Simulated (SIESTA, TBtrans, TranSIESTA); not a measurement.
## Ga chain with two Cl atoms in line as built, then relaxed: current against bias, fitted and tested on a withheld row

System: Ga chain with two Cl atoms in line as built, then relaxed, 10 Ga and 2 Cl in the cell. Cell as run: a = 9.000, b = 9.000, c = 29.137 Å, angles 90.0, 90.0, 90.0°, 12 atoms.

Method: PBE, numerical atomic orbitals (DZP), PseudoDojo norm-conserving files converted to PSML; open system by non-equilibrium Green functions (SIESTA 5.4.2, TranSIESTA 5.4.2 and TBtrans 5.4.2).

Current through one cell, both spins, from the zero-bias transmission.

Computed values, one withheld:

| bias (V) | current (μA) |
| --- | --- |
| 0 | 0.00 |
| 0.25 | 2.94 |
| 0.5 | ? |
| 0.75 | 8.86 |
| 1 | 11.61 |
| 1.25 | 14.45 |
| 1.5 | 17.42 |

**Question.** Choose a law, fit it, and give the withheld current (bias = 0.5 V).

**Law.** With a transmission fixed at zero bias and a window split evenly, the current is odd in the bias: the first term is the conductance and the next ones follow the change of the transmission across the window. In symbols, I = c1 V + c3 V³ + c5 V⁵, with current in μA.

**Fit.** Least squares on 5 rows gives c1 = 11.9975, c3 = -0.5219 and c5 = 0.15575.

| bias (V) | computed | fit | computed − fit |
| --- | --- | --- | --- |
| 0.25 | 2.94 | 2.991 | -0.051 |
| 0.75 | 8.86 | 8.815 | 0.045 |
| 1 | 11.61 | 11.631 | -0.021 |
| 1.25 | 14.45 | 14.453 | -0.003 |
| 1.5 | 17.42 | 17.418 | 0.002 |

In this fit the linear term is a conductance of 0.155 G₀ (G₀ = 77.48 μS).

**Prediction.** At bias = 0.5 V the law predicts 5.938 μA. The computed value is 6.10 μA, 0.162 above the prediction (2.7 % of it). The row lies between fitted rows, so this is an interpolation. The miss is 5 times the rms residual of the fit, 0.032.

Wall times in the study that this comes from, which may hold more runs than are used here (TBtrans, transmission, PBE, Ga5Cl, 12 atoms, k-mesh 1×1×2, basis DZP, transverse mesh 1×1): 6 runs, 2.2 s each, on 2 MPI ranks of Arm Neoverse V2, shared host.

Each time is that of one step. Some steps read the files of earlier runs, which need not all be listed here.

[Hosts, paths, dates, database ids (printed as entryN), source tags and the programs' standing remarks are cut or masked in the printed files.]
